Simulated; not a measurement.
**TiSe2 monolayer (1T) under uniaxial strain along a, the zigzag direction, with the width clamped**

Wanted: the shifts of the zone-centre modes of TiSe2 monolayer (1T) with strain.

Method: DFT PBEsol, scalar-relativistic, plane waves, PAW; PAW set soft_1.

**1. The structure**

The cell holds 3 atoms: 1 Ti and 2 Se. Its edges and angles: a = 3.500 Å, b = 3.500 Å, c = 29.927 Å, α = 90.0°, β = 90.0°, γ = 120.0°. Vacuum lies along c. The height across the vacuum is the one that the program set for its solve, not the one typed.

**2. Relaxation**

The cell and atoms are relaxed, since residual forces and stress would shift the frequencies. The program lengthens the typed cell of 20.0 Å along the normal to 29.9 Å, as its cut-off of the electrostatics needs, and moves no atom.

Contents of input.yaml:

```yaml
crystal:
  lattice:
    - [3.5, 0.0, 0.0]
    - [-1.75, 3.03109, 0.0]
    - [0.0, 0.0, 20.0]
  atoms:
    - { symbol: Ti, position: [0.0, 0.0, 0.5] }
    - { symbol: Se, position: [0.333333, 0.666667, 0.57659] }
    - { symbol: Se, position: [0.666667, 0.333333, 0.42341] }
  periodic: [true, true, false]
kpoints:
  mp_grid: { grid: [15, 15, 1] }
hamiltonian:
  xc: pbesol
  pseudopotentials: { kind: paw, paw: { folder: soft_1 }, xc_functional: pbe }
scf:
  occupations: { method: gaussian, width: 0.1 }
output:
  forces: true
  stress: true
  eigenvalues: true
relax:
  adjacent_minimum: "off"
  f_tol: 0.005
  max_steps: 80
  cell: { stress_2d_tol: 0.02 }
```

Started as:

```bash
$ dft run input.yaml --threads 4 --pin off --max-ram 16384MiB --backend cpu --events-out ev --progress --plain --runs-dir out
```

Numbers of over 12 decimals in the logs are rounded to 6 here.

The log of the run:

```text
Warning: crystal.periodic: the lattice vector that does not repeat stood 0.000° off the slab's normal, 20.000 Å along it as the deck builds it. The run solves the slab on a vector along the normal, 29.927 Å long, with every atom where it was (on the deck's vector they left 16.94 Å outside them, and the widest stretch free of ions among them is 1.53 Å). A fractional position that the run reports is one of the run's ce [...]
Warning: the atoms were moved onto the symmetric positions of the space group found under crystal.symmetry.tolerance 1.0e-5 (fractional; no operation is sought that the atoms, as they stand in a round, miss by more than twice it, and no atom is moved by as much as it), and the run uses the moved positions. Before a round's move an operation carried an atom to 3.50e-6 Å from where it should land, the largest such dist [...]
crystal.periodic: the lattice vector that does not repeat stood 0.000° off the slab's normal, 20.000 Å along it as the deck builds it. The run solves the slab on a vector along the normal, 29.927 Å long, with every atom where it was (on the deck's vector they left 16.94 Å outside them, and the widest stretch free of ions among them is 1.53 Å). A fractional position that the run reports is one of the run's cell, which [...]
Engine: dft, aarch64-unknown-linux-gnu
Pseudopotentials: kind: paw
Pseudopotential: Ti, paw, valence charge 12, recommended cutoff 420 eV (normal), soft_1/Ti.paw
Pseudopotential: Se, paw, valence charge 16, recommended cutoff 420 eV (normal), soft_1/Se.paw
Functional definition: PBEsol
  exchange = pbesol_x
  correlation = pbesol_c
Crystal: 3 atoms, lattice volume = 317.492 Å³
Basis set: ecut = 420 eV, 6179 PW (Γ), exchange–correlation on 48×48×432 points (8 copies of the dense FFT grid, shifted against one another)
Bands: 27, of which v1, the nominal top of the filled ones, is band 22 counted from 1 (21 counted from 0)
Symmetry: 12 space group operations
Space group: P-3m1 (ITA 164), of the structure as read, at distance tolerance 6.8e-5 Å
k-points: 27 of 225
Non-local potential: Ti, projectors of the file, l = 0: 3, l = 1: 2, l = 2: 3, l = 3: 1
Non-local potential: Se, projectors of the file, l = 0: 2, l = 1: 2, l = 2: 3, l = 3: 1
PAW form: soft (Blöchl's): semilocal exchange-correlation on the pseudo side does not see the compensation charge
PAW frozen core: Ti, regenerated for the run's functional, and the local potential with it (the file was generated under x = pbe(κ = 0.804, μ = 0.219515), c = pbe(β = 0.066725))
PAW frozen core: Se, regenerated for the run's functional, and the local potential with it (the file was generated under x = pbe(κ = 0.804, μ = 0.219515), c = pbe(β = 0.066725))
PAW one-centre angular grid: Ti, 590 points (default); XC on 64 Gauss nodes
PAW one-centre angular grid: Se, 590 points (default); XC on 64 Gauss nodes
Initial density: superposition of atomic densities (neutral atoms: chi_scale 0, normalization atom)
Initial wavefunctions: pseudopotential atomic-orbital guess
Functional: x = pbesol(κ = 0.804, μ = 0.123457), c = pbesol(β = 0.046)
SCF iter   1: F=—  HF=-13326.245733 eV  |F-HF|=—  |Δ(HF+E_count)|=         —  Δρ=2.31e-2  dr2=2.08e0  ethr=3.10e-3  ⟨swp⟩=12.3  Hψ=4410  notcnv=0
preconditioner: auto → LDOS  [insulator: Δε(μ)=0.215 eV  Ē_g=7.693 eV  σ=0.100 eV  W_gap=0.74  n_scr=18 (ndim 8)  ℏωp=8.3 eV  f_vac=0.766  D(μ)=0.39/eV (n_scr^D=4)  ε∞_Penn≈2.2  β→1.0]
SCF iter   2: F=—  HF=-13326.990190 eV  |F-HF|=—  |Δ(HF+E_count)|=   7.44e-1  Δρ=4.10e-2  dr2=6.94e0  ethr=3.10e-3  ⟨swp⟩=4.5  Hψ=2041  notcnv=0  defer=19  recentre
SCF iter   3: F=—  HF=-13325.745546 eV  |F-HF|=—  |Δ(HF+E_count)|=    1.24e0  Δρ=1.05e-2  dr2=5.11e-1  ethr=3.10e-3  ⟨swp⟩=4.0  Hψ=1825  notcnv=0  defer=19
SCF iter   4: F=—  HF=-13325.677227 eV  |F-HF|=—  |Δ(HF+E_count)|=   6.83e-2  Δρ=2.62e-3  dr2=2.36e-2  ethr=1.16e-3  ⟨swp⟩=3.0  Hψ=1288  notcnv=0  defer=18
SCF iter   5: F=—  HF=-13325.669978 eV  |F-HF|=—  |Δ(HF+E_count)|=   7.25e-3  Δρ=2.95e-4  dr2=1.26e-4  ethr=5.37e-5  ⟨swp⟩=3.0  Hψ=1249  notcnv=0  defer=18
SCF iter   6: F=—  HF=-13325.670002 eV  |F-HF|=—  |Δ(HF+E_count)|=   2.40e-5  Δρ=3.77e-5  dr2=1.09e-5  ethr=2.86e-7  ⟨swp⟩=4.0  Hψ=1666  notcnv=0  defer=18
SCF iter   7: F=—  HF=-13325.670049 eV  |F-HF|=—  |Δ(HF+E_count)|=   4.70e-5  Δρ=1.21e-5  dr2=6.51e-7  ethr=2.48e-8  ⟨swp⟩=3.0  Hψ=1433  notcnv=0  defer=18
iter 8 did not close the SCF: its close was put off until two iterations running show no level that it waits for move by more than its bar (scf_convergence_deferred on its scf_iter line)
SCF iter   8: F=-13325.670050 eV  HF=-13325.670050 eV  |F-HF|=4.09e-8  |Δ(HF+E_count)|=   5.00e-7  Δρ=2.81e-6  dr2=3.25e-8  ethr=2.27e-10  ⟨swp⟩=15.4  Hψ=4444  notcnv=0
iter 9 did not close the SCF: its close was put off until two iterations running show no level that it waits for move by more than its bar (scf_convergence_deferred on its scf_iter line)
SCF iter   9: F=-13325.670050 eV  HF=-13325.670050 eV  |F-HF|=9.30e-9  |Δ(HF+E_count)|=   5.92e-8  Δρ=4.45e-7  dr2=6.44e-10  ethr=7.39e-11  ⟨swp⟩=3.0  Hψ=2864  notcnv=0
SCF iter  10: F=-13325.670050 eV  HF=-13325.670050 eV  |F-HF|=8.55e-10  |Δ(HF+E_count)|=   8.72e-9  Δρ=7.41e-8  dr2=2.34e-11  ethr=1.46e-12  ⟨swp⟩=2.2  Hψ=1887  notcnv=0
SCF 1 converged in 10 iterations: F = -13325.670050 eV  dr2 = 2.34e-11
  greatest PAW one-centre occupation: 1.000 electrons in one spin orbital (limit 2), on the Se atom at site 2 (counted from 0), in its partial waves of l = 2
relax step   1: F+E_penalty+E_count = -13325.67005005 eV  Δ(F+E_penalty+E_count) = +0.000e0 eV  max|allowed force component| = 5.214e-2 eV/Å  Δτ_max = 0.0000 Å  P = -0.640 N/m  Ω = 317.492 Å³  fix = [c, alpha, beta]  reactions: c -0.000 N/m  (10 SCF iters, dr2 threshold 1.00e-7 eV, accepted)
Crystal: 3 atoms, lattice volume = 311.989 Å³
Basis set: ecut = 420 eV, 6071 PW (Γ), exchange–correlation on 48×48×432 points (8 copies of the dense FFT grid, shifted against one another)
Initial density: handed on by an earlier stage of this run
Initial wavefunctions: those handed on with the density
iter 1 solved again at ethr=4.19e-6 eV; its pass at ethr=3.10e-3 eV (dr2=1.84e-3 eV) is discarded
SCF iter   1: F=—  HF=-13325.675085 eV  |F-HF|=—  |Δ(HF+E_count)|=         —  Δρ=6.61e-4  dr2=2.01e-3  ethr=4.19e-6  ⟨swp⟩=3.0  Hψ=4697  notcnv=0
preconditioner: auto → LDOS  [metal: Δε(μ)=0.103 eV  Ē_g=7.194 eV  σ=0.100 eV  W_gap=0.47  n_scr=18 (ndim 8)  ℏωp=8.4 eV  f_vac=0.771  D(μ)=0.85/eV (n_scr^D=6)  β→1.0]
[...]
SCF iter   6: F=-13325.674791 eV  HF=-13325.674791 eV  |F-HF|=4.25e-8  |Δ(HF+E_count)|=   1.69e-7  Δρ=1.79e-6  dr2=1.24e-8  ethr=6.82e-10  ⟨swp⟩=5.7  Hψ=2666  notcnv=0
SCF 2 converged in 6 iterations: F = -13325.674791 eV  dr2 = 1.24e-8
relax step   2: F+E_penalty+E_count = -13325.67479059 eV  Δ(F+E_penalty+E_count) = -4.741e-3 eV  max|allowed force component| = 8.228e-2 eV/Å  Δτ_max = 0.0257 Å  P = -0.281 N/m  Ω = 311.989 Å³  energy of the carried Pulay correction = +1.541e-4 eV  fix = [c, alpha, beta]  reactions: c -0.000 N/m  (6 SCF iters, dr2 threshold 3.00e-7 eV, accepted)
Crystal: 3 atoms, lattice volume = 311.474 Å³
iter 1 solved again at ethr=1.70e-6 eV; its pass at ethr=3.10e-3 eV (dr2=7.47e-4 eV) is discarded
SCF iter   1: F=—  HF=-13325.675513 eV  |F-HF|=—  |Δ(HF+E_count)|=         —  Δρ=2.85e-4  dr2=7.42e-4  ethr=1.70e-6  ⟨swp⟩=2.3  Hψ=3672  notcnv=0
preconditioner: auto → LDOS  [metal: Δε(μ)=0.102 eV  Ē_g=7.215 eV  σ=0.100 eV  W_gap=0.46  n_scr=18 (ndim 8)  ℏωp=8.4 eV  f_vac=0.772  D(μ)=0.84/eV (n_scr^D=6)  β→1.0]
SCF iter   2: F=—  HF=-13325.675651 eV  |F-HF|=—  |Δ(HF+E_count)|=   1.38e-4  Δρ=4.78e-4  dr2=2.14e-3  ethr=1.69e-6  ⟨swp⟩=3.0  Hψ=1028  notcnv=0  recentre
SCF iter   3: F=—  HF=-13325.675428 eV  |F-HF|=—  |Δ(HF+E_count)|=   2.23e-4  Δρ=3.57e-5  dr2=1.04e-5  ethr=1.69e-6  ⟨swp⟩=2.5  Hψ=952  notcnv=0
SCF iter   4: F=—  HF=-13325.675475 eV  |F-HF|=—  |Δ(HF+E_count)|=   4.74e-5  Δρ=7.87e-6  dr2=4.43e-7  ethr=2.37e-8  ⟨swp⟩=3.1  Hψ=1187  notcnv=0
iter 5 did not close the SCF: its close was put off until two iterations running show no level that it waits for move by more than its bar (scf_convergence_deferred on its scf_iter line)
SCF iter   5: F=-13325.675475 eV  HF=-13325.675475 eV  |F-HF|=7.28e-8  |Δ(HF+E_count)|=   3.81e-9  Δρ=3.75e-6  dr2=5.03e-8  ethr=6.82e-10  ⟨swp⟩=11.2  Hψ=4198  notcnv=0
SCF iter   6: F=-13325.675475 eV  HF=-13325.675475 eV  |F-HF|=1.55e-8  |Δ(HF+E_count)|=   7.69e-8  Δρ=1.08e-6  dr2=5.89e-9  ethr=1.14e-10  ⟨swp⟩=2.9  Hψ=2651  notcnv=0
SCF 3 converged in 6 iterations: F = -13325.675475 eV  dr2 = 5.89e-9
relax step   3: F+E_penalty+E_count = -13325.67547530 eV  Δ(F+E_penalty+E_count) = -6.847e-4 eV  max|allowed force component| = 1.150e-2 eV/Å  Δτ_max = 0.0052 Å  P = -0.052 N/m  Ω = 311.474 Å³  energy of the carried Pulay correction = +1.687e-4 eV  fix = [c, alpha, beta]  reactions: c -0.000 N/m  (6 SCF iters, dr2 threshold 3.00e-7 eV, accepted)
[...]
relax step   4: F+E_penalty+E_count = -13325.67549813 eV  Δ(F+E_penalty+E_count) = -2.283e-5 eV  max|allowed force component| = 1.191e-4 eV/Å  Δτ_max = 0.0006 Å  P = +0.001 N/m  Ω = 311.273 Å³  energy of the carried Pulay correction = +1.743e-4 eV  fix = [c, alpha, beta]  reactions: c +0.000 N/m  (5 SCF iters, dr2 threshold 8.27e-9 eV, accepted)
Initial wavefunctions: pseudopotential atomic-orbital guess (no wavefunctions were taken with the density)
iter 1 solved again at ethr=1.60e-6 eV; its pass at ethr=3.10e-3 eV (dr2=7.04e-4 eV) is discarded
SCF iter   1: F=—  HF=-13325.675274 eV  |F-HF|=—  |Δ(HF+E_count)|=         —  Δρ=9.00e-6  dr2=8.57e-8  ethr=1.60e-6  ⟨swp⟩=5.0  Hψ=6321  notcnv=0
eigensolver tolerance schedule: the retry pair's looser diagonalisation over-reported the residual by 8219.29 of it (diagonalisation noise at an unbounded share of the residual, at the tolerance the schedule requests for it); recorded, not acted on — ethr = c·dr2/N_el stays at c = 1.0e-1
preconditioner: auto → LDOS  [metal: Δε(μ)=0.103 eV  Ē_g=7.227 eV  σ=0.100 eV  W_gap=0.46  n_scr=18 (ndim 8)  ℏωp=8.4 eV  f_vac=0.772  D(μ)=0.84/eV (n_scr^D=6)  β→1.0]
SCF iter   2: F=—  HF=-13325.675322 eV  |F-HF|=—  |Δ(HF+E_count)|=   4.79e-5  Δρ=8.14e-6  dr2=2.52e-7  ethr=1.95e-10  ⟨swp⟩=5.0  Hψ=2380  notcnv=0
SCF iter   3: F=—  HF=-13325.675321 eV  |F-HF|=—  |Δ(HF+E_count)|=   9.27e-8  Δρ=2.08e-6  dr2=1.68e-8  ethr=1.95e-10  ⟨swp⟩=3.0  Hψ=1441  notcnv=0
SCF iter   4: F=—  HF=-13325.675321 eV  |F-HF|=—  |Δ(HF+E_count)|=   1.45e-8  Δρ=4.09e-7  dr2=7.38e-10  ethr=3.81e-11  ⟨swp⟩=4.0  Hψ=1592  notcnv=0
SCF iter   5: F=—  HF=-13325.675321 eV  |F-HF|=—  |Δ(HF+E_count)|=   1.61e-9  Δρ=1.75e-7  dr2=2.65e-10  ethr=1.68e-12  ⟨swp⟩=3.0  Hψ=1519  notcnv=0
SCF iter   6: F=—  HF=-13325.675321 eV  |F-HF|=—  |Δ(HF+E_count)|=  5.53e-10  Δρ=4.44e-8  dr2=9.15e-12  ethr=1.00e-12  ⟨swp⟩=2.0  Hψ=896  notcnv=0
SCF iter   7: F=-13325.675321 eV  HF=-13325.675321 eV  |F-HF|=3.27e-11  |Δ(HF+E_count)|=  4.37e-11  Δρ=1.04e-8  dr2=6.02e-13  ethr=1.00e-12  ⟨swp⟩=11.1  Hψ=4163  notcnv=0
SCF 5 converged in 7 iterations: F = -13325.675321 eV  dr2 = 6.02e-13
relax step   5: F+E_penalty+E_count = -13325.67532149 eV  Δ(F+E_penalty+E_count) = +1.766e-4 eV  max|allowed force component| = 1.980e-4 eV/Å  Δτ_max = 0.0000 Å  P = +0.002 N/m  Ω = 311.273 Å³  fix = [c, alpha, beta]  reactions: c +0.000 N/m  stress off target by 2.06e-3 N/m on what of the cell is left free  SCF on the basis re-selected at this cell (its energy is not comparable with the rows above)  (7 SCF iters)
basis re-selected at this cell: Δ(F+E_penalty+E_count) = +1.766e-4 eV, ΔP = +0.001 N/m vs the last step (what re-selecting the basis moved, of the pressure what is left beyond the Pulay correction that the steps carried, after the strain that the cell walked since its last selection, with what the two solves' SCF thresholds leave and, on support functions, any second-order correction that the steps lacked; it is no m [...]
SCF converged after 7 iterations
Free energy (F): -13325.675321 eV
Harris-Foulkes:  -13325.675321 eV  (|F-HF|=3.27e-11)
Internal energy: -13325.671133 eV  (E = F + TS)
E sigma→0 (E₀):  -13325.673227 eV
Entropy (-TS):   -0.004188 eV (-1.396 meV/atom)
Fermi energy:    -5.335398 eV
--- Per-component energies (eV) ---
  E_band       = -1578.092636
  E_kinetic    = 501.822096
  E_local      = -104840.518004  (includes V_loc(G=0)·N_el)
  E_nonlocal   = -644.623448
  E_hartree    = 52140.924153
  E_xc         = -284.920885
  E_vxc        = -326.279910  (∫ρ·V_xc dr)
  E_paw        = -5188.893223  (= ΣΔE_a)
  E_vpaw       = -550.341007  (= ΣTr[D̂ρ^β])
  E_aug_tail   = -0.000789  (compensation charges beyond the density's cutoff)
  E_ewald      = 44988.382678
  E_core_change = 2.156288  (= ΣΔE_core)
  E_smearing   = -0.004188  (= −TS)
  E_closure    = -0.000000  (closes the sum)
  Σ components = -13325.675321   (vs F -13325.675321, Δ=0.00e0)
--- Forces (eV/Å), atoms counted from 1 ---
  atom   1  Ti     0.00000000     0.00000000     0.00000000
  atom   2  Se     0.00000000    -0.00000000     0.00019805
  atom   3  Se     0.00000000     0.00000000    -0.00019805
  max |Σ_I F_I| component: 4.63e-18 eV/Å
--- 2D stress c σ (N/m, compression-positive) ---
        0.002063       0.000000      -0.000000
        0.000000       0.002063      -0.000000
       -0.000000      -0.000000       0.000000
  P = ½ c Tr σ = 0.0021 N/m
--- Band table (eV; the first three rows and the last of 27) ---
  k-point 0: bands = [... 18 lower, -7.4377, -6.8557, -4.7918, -4.7918, -4.6580, -4.6580, -4.5224, -1.5968, ... 1 higher]
  k-point 1: bands = [... 18 lower, -7.4236, -6.6353, -5.4065, -5.1775, -4.6676, -4.3005, -4.2193, -1.8907, ... 1 higher]
  k-point 2: bands = [... 18 lower, -7.3906, -6.4348, -6.3068, -5.5959, -4.7484, -3.9740, -3.9716, -2.3904, ... 1 higher]
  k-point 26: bands = [... 18 lower, -9.4020, -8.1136, -7.6407, -7.6407, -4.0358, -3.7716, -3.7716, -2.2153, ... 1 higher]
--- Relaxed structure (4 steps of the walk, 4 accepted, 1 SCFs on fresh bases) ---
  F+E_penalty+E_count = -13325.67532149 eV   max|allowed force component| = 1.980e-4 eV/Å   (the final SCF, on the basis selected at the relaxed cell)
  cell:  # Å, volume = 311.2734 Å³
    - [3.465554, 0, 0]
    - [-1.732777, 3.001257, 0]
    - [0, 0, 29.927200]
  atoms:
    - { symbol: Ti, position: [0, 0, 0.334144] }
    - { symbol: Se, position: [0.333333, 0.666667, 0.385993] }
    - { symbol: Se, position: [0.666667, 0.333333, 0.282295] }
```

Elapsed: 36 s, on 4 threads of Arm Neoverse N1, shared host; peak memory 0.75 GiB.

The steps of the relaxation:

| step | energy less that of the first step (eV) | largest force component (eV/Å) | volume (Å³) |
| --- | --- | --- | --- |
| 1 | 0.0000 | 0.0521 | 317.49 |
| 2 | -0.0047 | 0.0823 | 311.99 |
| 3 | -0.0054 | 0.0115 | 311.47 |
| 4 | -0.0054 | 0.0001 | 311.27 |
| 5* | -0.0053 | 0.0002 | 311.27 |

Relaxation steps marked * repeat the geometry before them on a plane-wave basis chosen anew for their cell, so energy and pressure can jump there.

The run keeps the 12 symmetry operations that it works with, so distortions that break them were not tested.

| cell as run | before | after | change |
| --- | --- | --- | --- |
| a (Å) | 3.500 | 3.466 | -1.0 % |
| b (Å) | 3.500 | 3.466 | -1.0 % |

The atoms that moved most (Å, along periodic axes as changes of fractional coordinates times the final cell, across vacuum about the mean position):

| atom | dx | dy | dz | length |
| --- | --- | --- | --- | --- |
| Se3 | 0.000 | 0.000 | -0.020 | 0.020 |
| Se2 | 0.000 | 0.000 | 0.020 | 0.020 |

Final coordinates:

```xyz
3
Lattice="3.4656 0.0000 0.0000 -1.7328 3.0013 0.0000 0.0000 0.0000 29.9272" Properties=species:S:1:pos:R:3
Ti    0.0000    0.0000   10.0000
Se    0.0000    2.0008   11.5517
Se    1.7328    1.0004    8.4483
```

This step gave:

```yaml
gap_on_the_k_mesh: 0 eV
area_per_atom: 3.467 Å²
```

The relaxation ends with a largest force component of 2.0e-4 eV/Å.

**3. Tight relaxation**

Phonons need small forces and stress, so the relaxation is finished with tight tolerances on 15×15×1 k points.

Contents of input.yaml:

```yaml
crystal:
  lattice:
    - [3.4655536245, 0.0, 0.0]
    - [-1.7327768122, 3.001257477, 0.0]
    - [0.0, 0.0, 29.9272]
  atoms:
    - { symbol: Ti, position: [0.0, 0.0, 0.3341441899] }
    - { symbol: Se, position: [0.3333333333, 0.6666666667, 0.3859930893] }
    - { symbol: Se, position: [0.6666666667, 0.3333333333, 0.2822952905] }
  periodic: [true, true, false]
kpoints:
  mp_grid: { grid: [15, 15, 1] }
hamiltonian:
  xc: pbesol
  pseudopotentials: { kind: paw, paw: { folder: soft_1 }, xc_functional: pbe }
scf:
  occupations: { method: methfessel_paxton, width: 0.2 }
output:
  forces: true
  stress: true
  eigenvalues: true
  write_density: true
  write_potential: true
  elf: true
  volumetric_format: npy
relax:
  adjacent_minimum: "off"
  f_tol: 0.001
  max_steps: 60
  cell: { stress_2d_tol: 0.002 }
```

The log of the run:

```text
[...]
Crystal: 3 atoms, lattice volume = 311.273 Å³
Basis set: ecut = 420 eV, 6059 PW (Γ), exchange–correlation on 48×48×432 points (8 copies of the dense FFT grid, shifted against one another)
Bands: 27, of which v1, the nominal top of the filled ones, is band 22 counted from 1 (21 counted from 0)
Symmetry: 12 space group operations
[...]
k-points: 27 of 225
[...]
--- Relaxed structure (4 steps of the walk, 4 accepted, 1 SCFs on fresh bases) ---
[...]
cell:  # Å, volume = 311.3572 Å³
    - [3.466020, -2.8871499110962743e-11, 0]
    - [-1.733010, 3.001661, 0]
    - [0, 0, 29.9272]
  atoms:
    - { symbol: Ti, position: [0, 0, 0.3341441899] }
    - { symbol: Se, position: [0.333333, 0.666667, 0.385977] }
    - { symbol: Se, position: [0.666667, 0.333333, 0.282312] }
[key lines of the parts left out:]
SCF converged after 8 iterations
Free energy (F): -13325.672646 eV
Fermi energy:    -5.320412 eV
P = ½ c Tr σ = 0.0001 N/m
```

The job ended after 37 s (4 threads; peak memory 0.75 GiB).

Little changed from the start: no atom moved by 0.005 Å and no cell edge by 0.1 %.

This step gave:

```
area per atom : 3.468 Å²
```

Valence density in the ac plane at fractional y = 0.333, with atoms of Se within 0.2 Å of it. It is the smooth field of the valence electrons, not physical close to the nuclei.

Ten steps, logarithmic in the rise over the least value, from '0' (0 e/Å³) to '9' (20 e/Å³), each cell a mean:
```
00000000000000
00000000000000
00000000000000
00000000000000
00000000000000
00000000000000
00000000000000
00000000000000
00000000000000
00000000000000
00000000000000
00000000000000
00000000000000
00000000000000
22222110000011
12221111000011
11111223576432
11001235899632
00000000000000
00000000000000
00000000000000
00000000000000
00000000000000
00000000000000
```
Columns run along a (3.5 Å), rows up along c (29.9 Å). Atoms in or near the plane, at fractional coordinates: Se at (0.67, 0.28).

Electrostatic potential energy in the ac plane at fractional y = 0.333, with atoms of Se within 0.2 Å of it. With pseudopotentials it is smooth inside the atoms' cores, unlike the true potential.

Ten even steps from '0' (-11 eV) to '9' (0 eV), each cell a mean:
```
99999999999999
99999999999999
99999999999999
99999999999999
99999999999999
99999999999999
99999999999999
99999999999999
99999999999999
99999999999999
99999999999999
99999999999999
99999999999999
99999999999999
42113578899876
20001357787764
33333211122112
67886300243001
99999998888899
99999999999999
99999999999999
99999999999999
99999999999999
99999999999999
```
Columns run along a (3.5 Å; values clipped at the 3rd and 97th percentile), rows up along c (29.9 Å). Atoms in or near the plane, at fractional coordinates: Se at (0.67, 0.28).

ELF in the ac plane at fractional y = 0.333, with atoms of Se within 0.2 Å of it. It is the smooth field of the valence electrons, not physical close to the nuclei.

Ten even steps from '0' (0.00) to '9' (0.79), each cell a mean:
```
00000000000000
00000000000000
00000000000000
00000000000000
00000000000000
00000000000000
00000000000000
00000000000000
00000000000000
00000000000000
00000000000000
00000000000000
00000000000000
35554210000002
89999752000136
34443332222223
42114678767887
73126999766899
20001357888764
00000000000000
00000000000000
00000000000000
00000000000000
00000000000000
```
Columns run along a (3.5 Å), rows up along c (29.9 Å). Atoms in or near the plane, at fractional coordinates: Se at (0.67, 0.28).

The largest force component left is 0.0094 meV/Å, within the tolerances set.

[end of part 1 of 2]

[Logs are printed without paths, hosts, clocks, repeated set-up lines and the standing remarks that a program may print on its own settings, such as how far it seeks lower states.]

[Hosts, paths, dates, database ids (printed as entryN), source tags and the programs' standing remarks are cut or masked in the printed files.]
